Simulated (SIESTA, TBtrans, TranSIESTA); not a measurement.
# 2 layers of W in Cu(111), on the host's in-plane sites (partly relaxed at zero bias, lead layers held): electron transport

A study of how the conductance of 2 layers of W in Cu(111), on the host's in-plane sites (partly relaxed at zero bias, lead layers held) changes with the level of theory. The current runs along the third cell vector; the first and last atoms are layers of the leads.

Main program and level: SIESTA 5.4.2, TranSIESTA 5.4.2 and TBtrans 5.4.2; PBE, numerical atomic orbitals (DZP), PseudoDojo norm-conserving files converted to PSML; periodic bulk run, in the first sound run; inputs show where later runs differ.

In doubt: a PseudoDojo file used here is known to give poor structures and forces, which bears on pressures, cells, forces and phonons.

**1. The starting structure**

The cell holds 15 atoms: 13 Cu and 2 W. Its edges and angles: a = 2.574 Å, b = 2.574 Å, c = 32.925 Å, α = 90.0°, β = 90.0°, γ = 60.0°. Regions: left electrode layer, 3 atoms (3 Cu); scattering region, 9 atoms (7 Cu and 2 W); right electrode layer, 3 atoms (3 Cu). The structure's axis is c.

**2. Relaxing the channel**

Contact distances set the coupling to the leads, so they are relaxed before any transport step; the lead layers are held so that they stay copies of the electrode cell.

RELAX.fdf

```
SystemLabel RELAX
NumberOfAtoms 15
NumberOfSpecies 2
%block ChemicalSpeciesLabel
  1 29 Cu
  2 74 W
%endblock ChemicalSpeciesLabel
LatticeConstant 1.0 Ang
%block LatticeVectors
  2.573869 0.000000 0.000000
  1.286934 2.229036 0.000000
  0.000000 0.000000 32.925245
%endblock LatticeVectors
AtomicCoordinatesFormat Ang
%block AtomicCoordinatesAndAtomicSpecies
  0.000000 0.000000 1.050777 1
  1.286934 0.743012 3.152332 1
  2.573869 1.486024 5.253887 1
  0.000000 0.000000 7.355442 1
  1.286934 0.743012 9.456997 1
  2.573869 1.486024 11.558552 1
  0.000000 0.000000 14.010587 2
  1.286934 0.743012 16.813103 2
  2.573869 1.486024 19.265138 1
  0.000000 0.000000 21.366693 1
  1.286934 0.743012 23.468248 1
  2.573869 1.486024 25.569803 1
  0.000000 0.000000 27.671357 1
  1.286934 0.743012 29.772912 1
  2.573869 1.486024 31.874467 1
%endblock AtomicCoordinatesAndAtomicSpecies
XC.Functional GGA
XC.Authors PBE
PAO.BasisSize DZP
PAO.EnergyShift 0.01 Ry
PAO.SplitNorm 0.15
Mesh.Cutoff 250 Ry
ElectronicTemperature 800 K
Spin non-polarized
MaxSCFIterations 70
SCF.MustConverge true
SCF.DM.Tolerance 0.001
SCF.H.Tolerance 0.01 eV
SCF.Mixer.Method Pulay
SCF.Mixer.Weight 0.05
SCF.Mixer.History 10
WriteMullikenPop 1
%block kgrid.MonkhorstPack
  6 0 0 0.0
  0 6 0 0.0
  0 0 2 0.0
%endblock kgrid.MonkhorstPack
Diag.ParallelOverK true
MD.TypeOfRun Broyden
MD.Steps 16
MD.MaxForceTol 0.08 eV/Ang
MD.MaxDispl 0.15 Ang
Geometry.Must.Converge false
WriteForces true
WriteMDXmol true
%block Geometry.Constraints
  atom [1 -- 3]
  atom [13 -- 15]
%endblock Geometry.Constraints
```

The run is started by

```sh
$ OMP_NUM_THREADS=1 mpirun -n 4 siesta RELAX.fdf > relax.out
```

The program printed:

```text
[set-up: chosen lines alone; mixer, timer, moment and ruler lines and repeats of a warning are left out throughout]
                           *  WELCOME TO SIESTA  *
reinit: Reading from file RELAX.fdf
reinit: System Label: RELAX
Semicore shell(s) with  8 electrons included in the valence for Cu
Semicore shell(s) with  8 electrons included in the valence for W
%block PAO.Basis                 # Define Basis set
# WARNING: This information might be incomplete!
Cu                    5                    # Species label, number of l-shells
 n=3   0   1                         # n, l, Nzeta
   2.152
   1.000
 n=4   0   2                         # n, l, Nzeta
   6.292      4.520
   1.000      1.000
 n=3   1   1                         # n, l, Nzeta
   2.384
   1.000
 n=4   1   1                         # n, l, Nzeta
   6.292
   1.000
 n=3   2   2                         # n, l, Nzeta
   4.057      2.474
   1.000      1.000
W                     5                    # Species label, number of l-shells
 n=5   0   1                         # n, l, Nzeta
   2.777
   1.000
 n=6   0   2                         # n, l, Nzeta
   6.681      4.937
[... further lines left out ...]
   scf:   66   -71181.489242   -71181.493332   -71181.612473  0.018874 -1.269074  0.672071
   scf:   67   -71181.498078   -71181.496999   -71181.616061  0.005027 -1.276559  0.124169
   scf:   68   -71181.497634   -71181.497375   -71181.616483  0.003101 -1.280534  0.098666
   scf:   69   -71181.497804   -71181.497611   -71181.616802  0.002208 -1.284799  0.047740
   scf:   70   -71181.497899   -71181.497790   -71181.617130  0.002887 -1.288862  0.046645
SCF_NOT_CONV: SCF did not converge in maximum number of steps (required).
[...]
Stopping Program from Node:    0
```

Elapsed: 6.1 min, on 4 MPI ranks of Arm Neoverse V2, shared host; peak memory 0.88 GiB.

The run stopped without converging, so none of its numbers is a property of the system.

One of the self-consistent cycles on the way hit its cap; the geometry one move past that of the least force is carried on.

**3. One principal layer of the lead**

This step: PBE, numerical atomic orbitals (DZP), PseudoDojo norm-conserving files converted to PSML; periodic bulk run (SIESTA 5.4.2).

System of this step: principal layer of the lead. Symmetry: Fm-3m, No. 225, cubic system. Conventional cell: a = 3.640 Å, b = 3.640 Å, c = 3.640 Å, α = 90.00°, β = 90.00°, γ = 90.00°. Cu has 12 Cu at 2.57 Å nearest.

First the electrode alone: a periodic run of one principal layer, saved for the self-energies. Its Fermi level is the reference for all that follows.

ELEC.fdf

```
SystemLabel ELEC
NumberOfAtoms 3
NumberOfSpecies 2
%block ChemicalSpeciesLabel
  1 29 Cu
  2 74 W
%endblock ChemicalSpeciesLabel
LatticeConstant 1.0 Ang
%block LatticeVectors
  2.573869 0.000000 0.000000
  1.286934 2.229036 0.000000
  0.000000 0.000000 6.304665
%endblock LatticeVectors
AtomicCoordinatesFormat Ang
%block AtomicCoordinatesAndAtomicSpecies
  0.000000 0.000000 1.050777 1
  1.286934 0.743012 3.152332 1
  2.573869 1.486024 5.253887 1
%endblock AtomicCoordinatesAndAtomicSpecies
XC.Functional GGA
XC.Authors PBE
PAO.BasisSize DZP
PAO.EnergyShift 0.01 Ry
PAO.SplitNorm 0.15
Mesh.Cutoff 300 Ry
ElectronicTemperature 300 K
Spin non-polarized
MaxSCFIterations 200
SCF.MustConverge true
SCF.DM.Tolerance 0.0001
SCF.H.Tolerance 0.001 eV
SCF.Mixer.Method Pulay
SCF.Mixer.Weight 0.05
SCF.Mixer.History 10
WriteMullikenPop 1
%block kgrid.MonkhorstPack
  10 0 0 0.0
  0 10 0 0.0
  0 0 16 0.0
%endblock kgrid.MonkhorstPack
Diag.ParallelOverK true
TS.HS.Save true
TS.DE.Save true
```

The run is started by

```sh
$ OMP_NUM_THREADS=1 mpirun -n 4 siesta ELEC.fdf > dzp.lead.out
```

The program printed:

```text
[set-up: chosen lines alone; mixer, timer, moment and ruler lines and repeats of a warning are left out throughout]
                           *  WELCOME TO SIESTA  *
reinit: Reading from file ELEC.fdf
reinit: System Label: ELEC
Semicore shell(s) with  8 electrons included in the valence for Cu
Semicore shell(s) with  8 electrons included in the valence for W
%block PAO.Basis                 # Define Basis set
# WARNING: This information might be incomplete!
Cu                    5                    # Species label, number of l-shells
 n=3   0   1                         # n, l, Nzeta
   2.152
   1.000
 n=4   0   2                         # n, l, Nzeta
   6.292      4.520
   1.000      1.000
 n=3   1   1                         # n, l, Nzeta
   2.384
   1.000
 n=4   1   1                         # n, l, Nzeta
   6.292
   1.000
 n=3   2   2                         # n, l, Nzeta
   4.057      2.474
   1.000      1.000
W                     5                    # Species label, number of l-shells
 n=5   0   1                         # n, l, Nzeta
   2.777
   1.000
 n=6   0   2                         # n, l, Nzeta
   6.681      4.937
   1.000      1.000
 n=5   1   1                         # n, l, Nzeta
   3.293
   1.000
 n=6   1   1                         # n, l, Nzeta
   6.681
   1.000
 n=5   2   2                         # n, l, Nzeta
   5.647      3.913
   1.000      1.000
%endblock PAO.Basis
siesta: System type = bulk
initatomlists: Number of atoms, orbitals, and projectors:      3    57    54
redata: Spin configuration                          = none
redata: Mesh Cutoff                                 =   300.0000 Ry
redata: Max. number of SCF Iter                     =      200
Total number of electrons:    57.000000
siesta: k-grid: Number of k-points = 860
Attempting to read DM from file... Failed...
InitMesh: MESH = 24 x 24 x 72 = 41472
InitMesh: Mesh cutoff (required, used) =   300.000   320.398 Ry
[...]
iscf     Eharris(eV)        E_KS(eV)     FreeEng(eV)     dDmax    Ef(eV) dHmax(eV)
   scf:    1   -15344.131937   -15433.377579   -15433.385290  1.852031  3.752233 26.736284
   scf:    2   -15457.492676   -15445.823510   -15445.830769  0.358534  2.918923 22.424273
   scf:    3   -15483.107431   -15474.978180   -15474.980257  1.241837 -0.849146  0.224823
   scf:    4   -15474.995008   -15474.990156   -15474.992374  0.023111 -0.817094  0.262112
   scf:    5   -15474.980132   -15474.987189   -15474.989606  0.070566 -0.986134  0.273293
   scf:    6   -15474.995264   -15474.992288   -15474.994626  0.016340 -0.992355  0.074581
   scf:    7   -15474.987157   -15474.990872   -15474.993134  0.008142 -1.040005  0.177979
   scf:    8   -15474.993247   -15474.992580   -15474.994893  0.005737 -1.014231  0.011071
mix: Pulay -- inversion failed, > SVD [rank/size] 4 / 7
   scf:    9   -15474.992582   -15474.992583   -15474.994900  0.000868 -1.014512  0.002954
   scf:   10   -15474.992583   -15474.992583   -15474.994900  0.000024 -1.014362  0.002208
   scf:   11   -15474.992583   -15474.992583   -15474.994900  0.000024 -1.014256  0.002043
   scf:   12   -15474.992583   -15474.992583   -15474.994900  0.000310 -1.012719  0.000623
   scf:   13   -15474.992583   -15474.992584   -15474.994899  0.000277 -1.013174  0.003967
   scf:   14   -15474.992583   -15474.992583   -15474.994900  0.000167 -1.012782  0.000613
   scf:   15   -15474.992583   -15474.992583   -15474.994900  0.000033 -1.012716  0.000002
SCF Convergence by DM+H criterion
max |DM_out - DM_in|         :     0.0000325302
max |H_out - H_in|      (eV) :     0.0000022300
SCF cycle converged after 15 iterations
[...]
siesta: E_KS(eV) =           -15474.9926
[...]
Max    0.000018    constrained
[...]
siesta: Final energy (eV):
siesta:  Band Struct. =   -2094.296910
siesta:       Kinetic =    7095.382599
siesta:       Hartree =    4651.602925
siesta:         Edftu =       0.000000
siesta:       Eso     =       0.000000
siesta:    Ext. field =       0.000000
siesta:         Exch. =   -1806.920002
siesta:         Corr. =     -95.827488
siesta:     Bulk bias =       0.000000
siesta:   Exch.-corr. =   -1902.747491
siesta:  Ion-electron =  -16525.326271
siesta:       Ion-ion =   -8793.904346
siesta:       Ekinion =       0.000000
siesta: D3 dispersion =       0.000000
siesta:         Total =  -15474.992583
siesta:         Fermi =      -1.012716
[...]
WARNING: BASIS_ENTHALPY and BASIS_HARRIS_ENTHALPY files are deprecated. They will be removed in future releases.
[...]
Mulliken Atomic Populations:
Atom #   charge [q] valence [e]  Species
     1    -0.000000   19.000000  Cu
     2     0.000000   19.000000  Cu
     3    -0.000000   19.000000  Cu
--------------------
 Total     0.000000
[...]
Job completed
Job completed
```

The job ended after 12 s (4 MPI ranks; peak memory 0.67 GiB).

Numbers from this step:

- free energy: -15474.9949 eV
- Fermi energy: -1.013 eV
- orbitals: 57
- largest coupling past the next principal layer: 0 eV

SIESTA lists orbital radii in bohr. The longest on the lead's atoms, 6.29 bohr, is 3.33 Å, so two such orbitals overlap up to 6.66 Å; the nearest atoms of layers two apart are 8.54 Å apart. The projectors of the pseudopotentials let the Hamiltonian reach a little farther than the overlap.

A principal layer may touch only the next one. The stored Hamiltonian has no element past the next layer.

(Part 1 of 4 ends here.)

[Logs are printed without paths, hosts, clocks, repeated set-up lines and the standing remarks that a program may print on its own settings, such as how far it seeks lower states.]

[Hosts, paths, dates, database ids (printed as entryN), source tags and the programs' standing remarks are cut or masked in the printed files.]

[The hand estimate by Mott's formula is printed only where it lies within 25 % of the full integral.]
